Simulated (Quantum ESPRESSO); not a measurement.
# Mo(100), 5 layers against a metal electrode, stepped through the charge of the slab, part 2 of 4

What law, if any, do the results for Mo(100), 5 layers against a metal electrode follow against the charge of the slab?

Quantum ESPRESSO 7.5; plane-wave DFT, PBE, GBRV ultrasoft pseudopotentials.

So far. Step 2 (Variable-cell relaxation of the reference):  The last row is no step: it is a fresh SCF in the final cell with a new plane-wave basis, -0 meV from the row before.

### Step 3. Relaxing the ions of the reference

What the set-up leaves free in this member is relaxed.

System of this step: Mo(100), 5 layers. The cell holds 5 atoms: 5 Mo. Cell: a = 3.159 Å, b = 3.159 Å, c = 21.358 Å, α = 90.0°, β = 90.0°, γ = 90.0°. It derives from Mo. Vacuum lies along c.

ref.relax.in

```
&control
  prefix = 'ref.relax'
  outdir = './out'
  pseudo_dir = './pseudo'
  nstep = 40
  forc_conv_thr = 0.001
  calculation = 'relax'
/
&system
  ibrav = 0
  nat = 5
  ntyp = 1
  ecutwfc = 40
  ecutrho = 200
  occupations = 'smearing'
  smearing = 'mv'
  degauss = 0.02
/
&electrons
  conv_thr = 1e-08
  mixing_beta = 0.4
  electron_maxstep = 120
  mixing_mode = 'local-TF'
/
&ions
/
ATOMIC_SPECIES
  Mo  95.9500  mo_pbe_v1.uspp.F.UPF
CELL_PARAMETERS angstrom
  3.15857702800000 0.00000000000000 0.00000000000000
  0.00000000000000 3.15857702800000 0.00000000000000
  0.00000000000000 0.00000000000000 21.35799704647620
ATOMIC_POSITIONS crystal
  Mo  0.000000000000 0.000000000000 0.352112676056
  Mo  0.500000000000 0.500000000000 0.426056338028
  Mo  0.000000000000 0.000000000000 0.500000000000 0 0 0
  Mo  0.500000000000 0.500000000000 0.573943661972
  Mo  0.000000000000 0.000000000000 0.647887323944
K_POINTS automatic
  10 10 1 0 0 0
```

Run with:

```
$ OMP_NUM_THREADS=1 mpirun -n 4 pw.x -nk 4 -in ref.relax.in > ref.relax.out
```

Log:

```text
[banner, memory and clock lines left out]
Program PWSCF v.7.5 starts

          URL

     Message from routine setup:
     using ibrav=0 with symmetry is DISCOURAGED, use correct ibrav instead

     G-vector sticks info

     bravais-lattice index     =            0
     lattice parameter (alat)  =       5.9688  a.u.
     unit-cell volume          =    1437.9377 (a.u.)^3
     number of atoms/cell      =            5
     number of atomic types    =            1
     number of electrons       =        70.00
     number of Kohn-Sham states=           42
     kinetic-energy cutoff     =      40.0000  Ry
     charge density cutoff     =     200.0000  Ry
     scf convergence threshold =      1.0E-08
     mixing beta               =       0.4000
     number of iterations used =            8  local-TF  mixing
     energy convergence thresh.=      1.0E-04
     force convergence thresh. =      1.0E-03
     Exchange-correlation= SLA  PW   PBE  PBE
                           (   1   4   3   4   0   0   0)
     nstep                     =           40

     celldm(1)=   5.968846  celldm(2)=   0.000000  celldm(3)=   0.000000
     celldm(4)=   0.000000  celldm(5)=   0.000000  celldm(6)=   0.000000

     crystal axes: (cart. coord. in units of alat)
               a(1) = (   1.000000   0.000000   0.000000 )
               a(2) = (   0.000000   1.000000   0.000000 )
               a(3) = (   0.000000   0.000000   6.761905 )

     reciprocal axes: (cart. coord. in units 2 pi/alat)
               b(1) = (  1.000000  0.000000  0.000000 )
               b(2) = (  0.000000  1.000000  0.000000 )
               b(3) = (  0.000000  0.000000  0.147887 )

     PseudoPot. # 1 for Mo read from file:
     ./pseudo/mo_pbe_v1.uspp.F.UPF
     Pseudo is Ultrasoft + core correction, Zval = 14.0
     Generated by new atomic code, or converted to UPF format
     Using radial grid of  889 points,  6 beta functions with:
                l(1) =   0
                l(2) =   0
                l(3) =   1
                l(4) =   1
                l(5) =   2
                l(6) =   2
     Q(r) pseudized with  6 coefficients,  rinner =    1.000   1.000   1.000
                                                       1.000   1.000

     atomic species   valence    mass     pseudopotential
     Mo               14.00    95.95000     Mo( 1.00)

     16 Sym. Ops., with inversion, found

   Cartesian axes

     site n.     atom                  positions (alat units)
         1        Mo     tau(   1) = (   0.0000000   0.0000000   2.3809524  )
         2        Mo     tau(   2) = (   0.5000000   0.5000000   2.8809524  )
         3        Mo     tau(   3) = (   0.0000000   0.0000000   3.3809524  )
         4        Mo     tau(   4) = (   0.5000000   0.5000000   3.8809524  )
         5        Mo     tau(   5) = (   0.0000000   0.0000000   4.3809524  )

     number of k points=    21  Marzari-Vanderbilt smearing, width (Ry)=  0.0200
                       cart. coord. in units 2pi/alat
        k(    1) = (   0.0000000   0.0000000   0.0000000), wk =   0.0200000
        k(    2) = (   0.0000000   0.1000000   0.0000000), wk =   0.0800000
        k(    3) = (   0.0000000   0.2000000   0.0000000), wk =   0.0800000
        k(    4) = (   0.0000000   0.3000000   0.0000000), wk =   0.0800000
        k(    5) = (   0.0000000   0.4000000   0.0000000), wk =   0.0800000
        k(    6) = (   0.0000000  -0.5000000   0.0000000), wk =   0.0400000
        k(    7) = (   0.1000000   0.1000000   0.0000000), wk =   0.0800000
        k(    8) = (   0.1000000   0.2000000   0.0000000), wk =   0.1600000
        k(    9) = (   0.1000000   0.3000000   0.0000000), wk =   0.1600000
        k(   10) = (   0.1000000   0.4000000   0.0000000), wk =   0.1600000
        k(   11) = (   0.1000000  -0.5000000   0.0000000), wk =   0.0800000
        k(   12) = (   0.2000000   0.2000000   0.0000000), wk =   0.0800000
        k(   13) = (   0.2000000   0.3000000   0.0000000), wk =   0.1600000
        k(   14) = (   0.2000000   0.4000000   0.0000000), wk =   0.1600000
        k(   15) = (   0.2000000  -0.5000000   0.0000000), wk =   0.0800000
        k(   16) = (   0.3000000   0.3000000   0.0000000), wk =   0.0800000
        k(   17) = (   0.3000000   0.4000000   0.0000000), wk =   0.1600000
        k(   18) = (   0.3000000  -0.5000000   0.0000000), wk =   0.0800000
        k(   19) = (   0.4000000   0.4000000   0.0000000), wk =   0.0800000
        k(   20) = (   0.4000000  -0.5000000   0.0000000), wk =   0.0800000
        k(   21) = (  -0.5000000  -0.5000000   0.0000000), wk =   0.0200000

     Dense  grid:    68661 G-vectors     FFT dimensions: (  27,  27, 192)

     Smooth grid:    48867 G-vectors     FFT dimensions: (  25,  25, 180)

     Initial potential from superposition of free atoms

     starting charge      69.9947, renormalised to      70.0000

     negative rho (up, down):  4.367E-03 0.000E+00
     Starting wfcs are   65 randomized atomic wfcs

     per-process dynamical memory:    68.6 Mb

     Self-consistent Calculation

     iteration #  1     ecut=    40.00 Ry     beta= 0.40
     Davidson diagonalization with overlap
     ethr =  1.00E-02,  avg # of iterations =  2.0

     negative rho (up, down):  1.282E-03 0.000E+00

     total energy              =    -696.44488576 Ry
     estimated scf accuracy    <       4.11052373 Ry

     iteration #  2     ecut=    40.00 Ry     beta= 0.40
     Davidson diagonalization with overlap
     ethr =  5.87E-03,  avg # of iterations =  1.0

     negative rho (up, down):  2.121E-04 0.000E+00

     total energy              =    -696.38645761 Ry
     estimated scf accuracy    <       1.16353705 Ry

     iteration #  3     ecut=    40.00 Ry     beta= 0.40
     Davidson diagonalization with overlap
     ethr =  1.66E-03,  avg # of iterations =  2.0

     negative rho (up, down):  5.159E-05 0.000E+00

     total energy              =    -696.34204316 Ry
     estimated scf accuracy    <       0.34362799 Ry

     iteration #  4     ecut=    40.00 Ry     beta= 0.40
     Davidson diagonalization with overlap
     ethr =  4.91E-04,  avg # of iterations =  5.4

     negative rho (up, down):  4.367E-05 0.000E+00

     total energy              =    -696.38139318 Ry
     estimated scf accuracy    <       0.05070543 Ry

     iteration #  5     ecut=    40.00 Ry     beta= 0.40
     Davidson diagonalization with overlap
     ethr =  7.24E-05,  avg # of iterations =  5.9

     negative rho (up, down):  4.343E-06 0.000E+00

     total energy              =    -696.37579027 Ry
     estimated scf accuracy    <       0.03321310 Ry

[...]
Davidson diagonalization with overlap
     ethr =  8.16E-09,  avg # of iterations =  4.9

     negative rho (up, down):  4.220E-03 0.000E+00

     total energy              =    -696.39055194 Ry
     estimated scf accuracy    <       0.00001063 Ry

     iteration #  7     ecut=    40.00 Ry     beta= 0.40
     Davidson diagonalization with overlap
     ethr =  8.16E-09,  avg # of iterations =  1.0

     negative rho (up, down):  4.231E-03 0.000E+00

     total energy              =    -696.39055174 Ry
     estimated scf accuracy    <       0.00000352 Ry

     iteration #  8     ecut=    40.00 Ry     beta= 0.40
     Davidson diagonalization with overlap
     ethr =  5.03E-09,  avg # of iterations =  2.4

     negative rho (up, down):  4.247E-03 0.000E+00

     total energy              =    -696.39055194 Ry
     estimated scf accuracy    <       0.00000003 Ry

     iteration #  9     ecut=    40.00 Ry     beta= 0.40
     Davidson diagonalization with overlap
     ethr =  3.71E-11,  avg # of iterations =  5.8

     negative rho (up, down):  4.248E-03 0.000E+00

     total energy              =    -696.39055196 Ry
     estimated scf accuracy    <       0.00000001 Ry

     iteration # 10     ecut=    40.00 Ry     beta= 0.40
     Davidson diagonalization with overlap
     ethr =  1.83E-11,  avg # of iterations =  4.0

     negative rho (up, down):  4.252E-03 0.000E+00

     total energy              =    -696.39055196 Ry
     estimated scf accuracy    <       0.00000006 Ry

     iteration # 11     ecut=    40.00 Ry     beta= 0.40
     Davidson diagonalization with overlap
     ethr =  1.83E-11,  avg # of iterations =  4.3

     negative rho (up, down):  4.253E-03 0.000E+00

     total energy              =    -696.39055196 Ry
     estimated scf accuracy    <       0.00000001 Ry

     iteration # 12     ecut=    40.00 Ry     beta= 0.40
     Davidson diagonalization with overlap
     ethr =  1.83E-11,  avg # of iterations =  1.3

     negative rho (up, down):  4.256E-03 0.000E+00

     total energy              =    -696.39055196 Ry
     estimated scf accuracy    <          5.8E-10 Ry

     iteration # 13     ecut=    40.00 Ry     beta= 0.40
     Davidson diagonalization with overlap
     ethr =  8.36E-13,  avg # of iterations =  6.0

     negative rho (up, down):  4.257E-03 0.000E+00

     total energy              =    -696.39055196 Ry
     estimated scf accuracy    <       0.00000001 Ry

     iteration # 14     ecut=    40.00 Ry     beta= 0.40
     Davidson diagonalization with overlap
     ethr =  8.36E-13,  avg # of iterations =  4.8

     negative rho (up, down):  4.258E-03 0.000E+00

     total energy              =    -696.39055196 Ry
     estimated scf accuracy    <          1.0E-09 Ry

     iteration # 15     ecut=    40.00 Ry     beta= 0.40
     Davidson diagonalization with overlap
     ethr =  8.36E-13,  avg # of iterations =  2.7

     negative rho (up, down):  4.258E-03 0.000E+00

     End of self-consistent calculation

          k = 0.0000 0.0000 0.0000 (  6113 PWs)   bands (ev):

   -55.8358 -55.6224 -55.5490 -55.2283 -55.2235 -30.0831 -30.0047 -30.0047
   -29.8440 -29.7773 -29.7773 -29.7291 -29.5099 -29.5099 -29.3323 -29.1418
   -29.0126 -29.0126 -28.9721 -28.9721  -1.1079   0.3105   0.4639   0.6370
     1.1442   1.9084   1.9692   3.0832   4.1501   4.1501   4.2417   4.6412
     4.6412   4.8589   5.2859   5.2859   5.3474   5.3568   5.4941   6.5320
     6.6724   6.6724

          k = 0.0000 0.1000 0.0000 (  6122 PWs)   bands (ev):

   -55.8270 -55.6139 -55.5467 -55.2332 -55.2293 -30.1246 -30.0540 -29.9830
   -29.8404 -29.8223 -29.7596 -29.6673 -29.5837 -29.5082 -29.2490 -29.1720
   -29.0270 -29.0010 -28.9967 -28.9912  -0.9087   0.4629   0.5872   0.7754
     1.2465   1.9406   2.0081   3.1032   3.7922   3.9794   4.0207   4.5294
     4.7638   4.8400   4.8733   5.3553   5.6285   5.6369   6.0199   6.0477
     6.4226   7.0373

          k = 0.0000 0.2000 0.0000 (  6120 PWs)   bands (ev):

   -55.8033 -55.5906 -55.5406 -55.2471 -55.2455 -30.2260 -30.1464 -29.9212
   -29.9091 -29.8488 -29.7093 -29.6325 -29.6226 -29.5046 -29.1993 -29.1437
   -29.0688 -29.0651 -29.0454 -28.9879  -0.3704   0.7665   0.8027   1.2372
     1.4324   1.6907   2.4693   3.2108   3.5147   3.6261   3.9186   4.0720
     4.5655   4.5882   4.7822   5.8714   5.9111   5.9557   6.1016   6.3404
     6.4057   6.9917

          k = 0.0000 0.3000 0.0000 (  6118 PWs)   bands (ev):

   -55.7719 -55.5583 -55.5325 -55.2680 -55.2677 -30.3330 -30.2381 -30.0175
   -29.8843 -29.8299 -29.6558 -29.6354 -29.6044 -29.5036 -29.1805 -29.1390
   -29.1322 -29.1240 -29.0528 -29.0068   0.2815   0.6820   1.1178   1.5655
     1.6710   1.9212   2.7373   3.0408   3.2799   3.6659   4.0636   4.1929
     4.2020   4.6867   4.9735   5.6654   5.9183   6.1741   6.3153   6.6404
     6.8418   6.8657

          k = 0.0000 0.4000 0.0000 (  6094 PWs)   bands (ev):

   -55.7444 -55.5279 -55.5252 -55.2890 -55.2887 -30.4081 -30.3082 -30.0882
   -29.9361 -29.7307 -29.6982 -29.5789 -29.5569 -29.5129 -29.2028 -29.2023
   -29.1614 -29.1411 -29.0443 -29.0123   0.5031   0.5932   1.2145   1.8266
     2.0756   2.4467   2.5424   2.6900   3.4552   3.6572   3.8599   4.0736
     4.4006   5.3318   5.4621   5.4637   5.9627   6.4089   6.5001   6.9995
     7.0139   7.3341

          k = 0.0000-0.5000 0.0000 (  6092 PWs)   bands (ev):

   -55.7333 -55.5222 -55.5146 -55.2983 -55.2979 -30.4346 -30.3352 -30.1099
   -29.9606 -29.7217 -29.6766 -29.5645 -29.5268 -29.5166 -29.2393 -29.2387
   -29.1648 -29.1125 -29.0739 -28.9993   0.4255   0.6042   1.2998   1.8754
     2.3507   2.4067   2.5633   3.1150   3.1342   3.3953   3.7253   4.2936
     4.4794   5.1842   5.5375   5.8248   6.3147   6.5245   6.6195   7.0213
     7.2373   7.5425

          k = 0.1000 0.1000 0.0000 (  6121 PWs)   bands (ev):

   -55.8188 -55.6059 -55.5444 -55.2376 -55.2345 -30.1433 -30.0445 -30.0380
   -29.8252 -29.8155 -29.8127 -29.6089 -29.6030 -29.5307 -29.2000 -29.1919
   -29.0574 -29.0206 -29.0093 -28.9761  -0.7145   0.6358   0.7332   0.8919
     1.3818   2.0054   2.0646   2.9672   3.5651   3.7397   3.8652   4.4807
     4.7264   4.8179   5.0756   5.1906   5.4844   5.9173   6.1444   6.2395
     6.4252   7.1329

          k = 0.1000 0.2000 0.0000 (  6132 PWs)   bands (ev):

   -55.7965 -55.5837 -55.5383 -55.2502 -55.2491 -30.2143 -30.1385 -30.0206
   -29.8523 -29.8392 -29.8082 -29.6325 -29.5500 -29.5354 -29.2070 -29.1658
   -29.0966 -29.0614 -29.0068 -29.0002  -0.1914   0.9670   1.0076   1.3139
     1.6224   1.8598   2.4273   3.0981   3.1107   3.5788   3.5873   3.9757
     4.5394   4.8554   4.8805   5.3672   5.8171   6.0809   6.2451   6.4915
     6.5649   7.0335

          k = 0.1000 0.3000 0.0000 (  6119 PWs)   bands (ev):

   -55.7671 -55.5533 -55.5303 -55.2693 -55.2689 -30.3118 -30.2257 -30.0553
   -29.8898 -29.8520 -29.7468 -29.6554 -29.5314 -29.5060 -29.2229 -29.2088
   -29.1088 -29.0539 -29.0500 -29.0177   0.4444   0.8939   1.3320   1.7111
     1.8843   1.9488   2.5958   2.9519   3.2348   3.2861   3.8647   4.0342
     4.5416   4.5697   4.8906   5.4269   5.8099   6.3637   6.5798   6.6374
     6.8695   6.9692

          k = 0.1000 0.4000 0.0000 (  6116 PWs)   bands (ev):

   -55.7416 -55.5249 -55.5231 -55.2881 -55.2878 -30.3864 -30.2871 -30.1136
   -29.9411 -29.8386 -29.6829 -29.6492 -29.5239 -29.4576 -29.2714 -29.2659
   -29.0991 -29.0959 -29.0415 -29.0282   0.7099   0.7723   1.4142   1.9973
     2.1420   2.3531   2.3911   2.6811   3.1401   3.4703   4.0295   4.1004
     4.6197   5.0614   5.2989   5.5969   5.7844   6.4428   6.7491   6.8950
     7.0914   7.2373

          k = 0.1000-0.5000 0.0000 (  6128 PWs)   bands (ev):

   -55.7314 -55.5201 -55.5127 -55.2964 -55.2960 -30.4135 -30.3099 -30.1350
   -29.9644 -29.8442 -29.6833 -29.5742 -29.5430 -29.4254 -29.3069 -29.3038
   -29.1100 -29.0758 -29.0642 -29.0220   0.6307   0.7916   1.5025   2.0157
     2.2740   2.3266   2.5039   2.8332   3.0167   3.2852   3.8613   4.3644
     4.8019   5.4004   5.4249   5.7138   5.7232   6.7039   6.9583   7.0021
     7.1774   7.1966

          k = 0.2000 0
[key lines of the parts left out:]
the Fermi energy is     5.4273 ev
convergence has been achieved in  13 iterations
```

Wall time 5.2 min (4 MPI ranks of Arm Neoverse V2, shared host); peak memory 0.63 GiB; 21 min of CPU time.

The steps of the relaxation:

| step | energy less that of the first step (eV) | largest force (eV/Å) |
| --- | --- | --- |
| 1 | 0.0000 | 1.3740 |
| 2 | -0.1177 | 1.0738 |
| 3 | -0.1958 | 0.7398 |
| 4 | -0.2393 | 0.3253 |
| 5 | -0.2450 | 0.3152 |
| 6 | -0.2518 | 0.2510 |
| 7 | -0.2592 | 0.1269 |
| 8 | -0.2617 | 0.0106 |
| 9 | -0.2617 | 0.0005 |

The atoms that moved most (Å):

```
atom     dx     dy      dz  length
 Mo5  0.000  0.000  -0.153   0.153
 Mo1  0.000  0.000   0.153   0.153
 Mo4  0.000  0.000   0.029   0.029
 Mo2  0.000  0.000  -0.029   0.029
```

The relaxation lowers the energy by 52 meV an atom. On the free atoms the largest force ends at 0.001 eV/Å.

This step gave:

* free energy: -9474.8787 eV
* Fermi energy: 5.425 eV

(Part 2 of 4 ends here.)

[Logs are printed without paths, hosts, clocks, repeated set-up lines and the standing remarks that a program may print on its own settings, such as how far it seeks lower states.]

[Hosts, paths, dates, database ids (printed as entryN), source tags and the programs' standing remarks are cut or masked in the printed files.]

[Maps of the electrostatic potential energy from the unnamed code leave out the sawtooth potential of an applied field or a dipole correction, so their vacuum need not be flat; planar profiles and work functions include it.]
